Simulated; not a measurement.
# What went wrong? random alloy of the diamond Si-Ge line, x = 0.25 (64 atoms)

Program: an electronic-structure code. The cell: 48 Si and 16 Ge.

input.yaml reads:

```yaml
crystal:
  lattice:
    - [11.0835, 0.0, 0.0]
    - [0.0, 11.0835, 0.0]
    - [0.0, 0.0, 11.0835]
  atoms:
    - { symbol: Si, position: [0.00293, 0.9989, 0.99905] }
    - { symbol: Si, position: [0.12306, 0.12656, 0.12085] }
    - { symbol: Si, position: [0.00315, 0.24863, 0.25058] }
    - { symbol: Si, position: [0.12455, 0.37764, 0.37128] }
    - { symbol: Ge, position: [0.24942, 0.99931, 0.25205] }
    - { symbol: Si, position: [0.37302, 0.12469, 0.37342] }
    - { symbol: Si, position: [0.25008, 0.25105, 0.99801] }
    - { symbol: Si, position: [0.37707, 0.37663, 0.12591] }
    - { symbol: Ge, position: [0.00163, 0.99877, 0.49978] }
    - { symbol: Ge, position: [0.12331, 0.12452, 0.62596] }
    - { symbol: Si, position: [0.99875, 0.24928, 0.74876] }
    - { symbol: Si, position: [0.12347, 0.37379, 0.87498] }
    - { symbol: Ge, position: [0.24798, 0.00042, 0.753] }
    - { symbol: Si, position: [0.37634, 0.12465, 0.8734] }
    - { symbol: Si, position: [0.24865, 0.25305, 0.50009] }
    - { symbol: Ge, position: [0.37385, 0.37534, 0.62879] }
    - { symbol: Si, position: [0.00022, 0.50111, 0.00054] }
    - { symbol: Si, position: [0.12436, 0.62294, 0.12437] }
    [... 40 atom lines left out ...]
    - { symbol: Si, position: [0.50008, 0.74959, 0.7524] }
    - { symbol: Si, position: [0.62448, 0.87623, 0.87442] }
    - { symbol: Si, position: [0.7477, 0.50057, 0.75091] }
    - { symbol: Ge, position: [0.87733, 0.6248, 0.87389] }
    - { symbol: Si, position: [0.75102, 0.75043, 0.50051] }
    - { symbol: Si, position: [0.87487, 0.87709, 0.62567] }
kpoints:
  mp_grid: { grid: [1, 1, 1] }
hamiltonian:
  xc: pbe
scf:
  occupations: { method: fermi_dirac, width: 0.025 }
  eigensolver: { kind: { support_functions: { accuracy: medium, spacing: 0.45 } } }
  max_iter: 100
output:
  forces: true
```

Started as:

```sh
> dft run input.yaml --threads 4 --pin off --max-ram 15872MiB --backend cpu --events-out ev --progress --plain --runs-dir out
```

Numbers of over 12 decimals in the logs are rounded to 6 here.

The log of the run:

```text
Warning: scf.eigensolver.kind.support_functions: disabling space-group detection — the functions' gradient is summed over unrotated k-points, so no spatial operation reduces the k-mesh or symmetrises the density; time reversal is kept, so that k and −k are solved as one point where they differ and the mesh holds both, and exact exchange and, on two spinor components, a DFT+U term hold to it where the run has them: [...]
settings of this run that can trade accuracy for cost: scf.eigensolver.kind.support_functions [...]
Engine: dft, x86_64-unknown-linux-gnu
Pseudopotentials: kind: paw
Pseudopotential: Si, paw, valence charge 4, recommended cutoff 420 eV (normal), Si.paw
Pseudopotential: Ge, paw, valence charge 14, recommended cutoff 420 eV (normal), Ge.paw
[... 5 lines on functional and potentials left out ...]
Crystal: 64 atoms, lattice volume = 1361.541 Å³
Basis set: ecut = 420 eV, 26745 PW (Γ), exchange–correlation on 150×150×150 points (8 copies of the dense FFT grid, shifted against one another)
Bands: 250, of which v1, the nominal top of the filled ones, is band 208 counted from 1 (207 counted from 0)
Symmetry: 1 space group operations
k-points: 1
[... 5 lines on functional and potentials left out ...]
Initial density: superposition of atomic densities (chi_scale 0.1, normalization cell, long waves kept (reshape's long-wave potential 0.10 eV rms))
Initial wavefunctions: pseudopotential atomic-orbital guess
Functional: x = pbe(κ = 0.804, μ = 0.219515), c = pbe(β = 0.066725)
SCF iter   1: F=—  HF=-99208.286639 eV  |F-HF|=—  |Δ(HF+E_count)|=         —  Δρ=3.78e-2  dr2=1.86e1  ethr=1.00e-1
preconditioner: auto → Resta (q_TF=auto, 2.239 Å⁻¹)  ε∞=18.3  [insulator: Δε(μ)=1.238 eV  Ē_g=7.750 eV  σ=0.025 eV  W_gap=1.00  n_scr=250 (ndim 8)  ℏωp=16.1 eV  f_vac=0.000  D(μ)=0.00/eV (n_scr^D=0)  ε∞_Penn≈5.3]
SCF iter   2: F=—  HF=-99222.119886 eV  |F-HF|=—  |Δ(HF+E_count)|=    1.38e1  Δρ=2.70e-2  dr2=9.36e0  ethr=4.46e-3
SCF iter   3: F=—  HF=-99220.241829 eV  |F-HF|=—  |Δ(HF+E_count)|=    1.88e0  Δρ=9.65e-3  dr2=1.77e0  ethr=2.25e-3  κ⁻¹=1.0e0(r=1)
SCF iter   4: F=—  HF=-99220.139220 eV  |F-HF|=—  |Δ(HF+E_count)|=   1.03e-1  Δρ=6.02e-3  dr2=4.97e-1  ethr=4.26e-4  κ⁻¹=1.8e-1(r=2)
SCF iter   5: F=—  HF=-99219.944477 eV  |F-HF|=—  |Δ(HF+E_count)|=   1.95e-1  Δρ=1.52e-3  dr2=2.72e-2  ethr=1.19e-4  κ⁻¹=2.9e-3(r=3)
SCF iter   6: F=—  HF=-99220.002626 eV  |F-HF|=—  |Δ(HF+E_count)|=   5.81e-2  Δρ=6.88e-4  dr2=2.76e-3  ethr=6.53e-6  κ⁻¹=2.3e-4(r=4)
SCF iter   7: F=—  HF=-99220.021359 eV  |F-HF|=—  |Δ(HF+E_count)|=   1.87e-2  Δρ=1.40e-4  dr2=1.81e-4  ethr=6.64e-7  κ⁻¹=2.0e-5(r=5)
SCF iter   8: F=—  HF=-99220.024328 eV  |F-HF|=—  |Δ(HF+E_count)|=   2.97e-3  Δρ=1.18e-4  dr2=8.31e-5  ethr=4.36e-8  κ⁻¹=3.1e-6(r=6)
SCF iter   9: F=—  HF=-99220.025749 eV  |F-HF|=—  |Δ(HF+E_count)|=   1.42e-3  Δρ=2.07e-5  dr2=5.43e-6  ethr=2.00e-8  κ⁻¹=4.9e-7(r=7)
SCF iter  10: F=-99220.026709 eV  HF=-99220.026710 eV  |F-HF|=6.71e-7  |Δ(HF+E_count)|=   9.61e-4  Δρ=7.33e-6  dr2=1.03e-6  ethr=1.31e-9
SCF 1 converged in 10 iterations: F = -99220.035271 eV  dr2 = 1.03e-6
[...]
SCF converged after 10 iterations
Stability not checked: this state was not tested for a lower state beside it, because the mixer in use, unlike msr1, does not test its closes by its own steps (another_mixer; see scf.mixing.algorithm and scf.lower_state_search)
Free energy (F): -99220.035271 eV
Harris-Foulkes:  -99220.035272 eV  (|F-HF|=6.71e-7)
Internal energy: -99220.035265 eV  (E = F + TS)
E sigma→0 (E₀):  -99220.035268 eV
Entropy (-TS):   -0.000006 eV (-0.000 meV/atom)
Fermi energy:    6.957349 eV
--- Per-component energies (eV) ---
  E_band       = -2551.079206
  E_kinetic    = 3718.853810
  E_local      = -51771.414178  (includes V_loc(G=0)·N_el)
  E_nonlocal   = 8194.198194
  E_softening  = 0.169616  (part of E_nonlocal)
  E_grid_corr  = -5.330592  (part of E_nonlocal)
  E_hartree    = 23106.899218
  E_xc         = -3845.089413
  E_vxc        = -3259.067627  (∫ρ·V_xc dr)
  E_paw        = -57173.335682  (= ΣΔE_a)
  E_vpaw       = -5647.476092  (= ΣTr[D̂ρ^β])
  E_aug_tail   = 0.004466  (compensation charges beyond the density's cutoff)
  E_ewald      = -21450.143119
  E_smearing   = -0.000006  (= −TS)
  E_closure    = -0.000000  (closes the sum)
  E_support_correction = -0.008561  (second-order, or where that is not computed along the SCF)
  E_support_correction_error = 2.4e-7  (of E_support_correction; not in F)
  Σ components = -99220.035271   (vs F -99220.035271, Δ=0.00e0)
--- Forces (eV/Å), atoms counted from 1 ---
  atom   1  Si    -0.68027075     0.75245557    -0.06333688
  atom   2  Si     0.28415925     0.03718347     0.17897674
  atom   3  Si    -0.23922495     0.63205970    -0.63467164
  atom   4  Si    -0.21455692    -0.43733182     0.81507022
  atom   5  Ge    -0.27375576     0.20750720    -0.36908108
  atom   6  Si     0.61244169     0.52809631     0.62701794
  atom   7  Si     0.24613975    -0.00802246     0.15450890
  atom   8  Si    -0.40544017    -0.52647985    -0.11008732
  atom   9  Ge    -0.41973101    -0.23307702    -0.06252473
  atom  10  Ge     0.82075929     1.24682466     0.36602074
  atom  11  Si    -0.01296067     0.14683070     0.59841653
  atom  12  Si     0.10255983     0.17070132    -0.13011242
  atom  13  Ge     0.52276258     0.01746430    -0.03332485
  atom  14  Si     0.26064346     0.49176009     0.29427180
[...]
atom  63  Si     0.19432880     0.14514864    -0.12097885
  atom  64  Si    -0.25767410    -0.37912853     0.25104029
  max |Σ_I F_I| component: 1.11e0 eV/Å
--- Band table (eV) ---
  k-point 0: bands = ["-18.5608", "-18.5490", "-18.5181", "-18.5160", [... 200 levels ...], "5.4438", "6.5786", "6.5818", "6.6421", "7.2840", "7.3051", "7.3169", "7.3406", "7.3705", "7.3967", "7.5257", "7.5781"]
  guard bands above this table: 34 of the run's 250 bands (output.publish_guard_bands: true publishes all)
settings of this run that can trade accuracy for cost: scf.eigensolver.kind.support_functions [...]
```

The job ended after 43 s (4 threads of Intel Xeon Platinum 8259CL at 2.50GHz (Skylake/Cascade Lake), shared host; peak memory 1.7 GiB; 2.7 min of CPU time).

Against a sound run (Kohn-Sham DFT, PBE, PAW (set soft_2), plane waves):

- r.m.s. difference of force components: 203.5 meV/Å
- longest difference of force vectors: 976.2 meV/Å
- force difference over r.m.s. force: 55.96 %
- energy difference: 153.9 meV/atom

Q: Name the fault and the fix.

A grid far too coarse: support_functions.accuracy = "medium" and support_functions.spacing = 0.45.

The fix is to leave the spacing at the level's default.

The run converged all the same, so the exit status doesn't show the fault.

[Logs are printed without paths, hosts, clocks, repeated set-up lines and the standing remarks that a program may print on its own settings, such as how far it seeks lower states.]

[Hosts, paths, dates, database ids (printed as entryN), source tags and the programs' standing remarks are cut or masked in the printed files.]
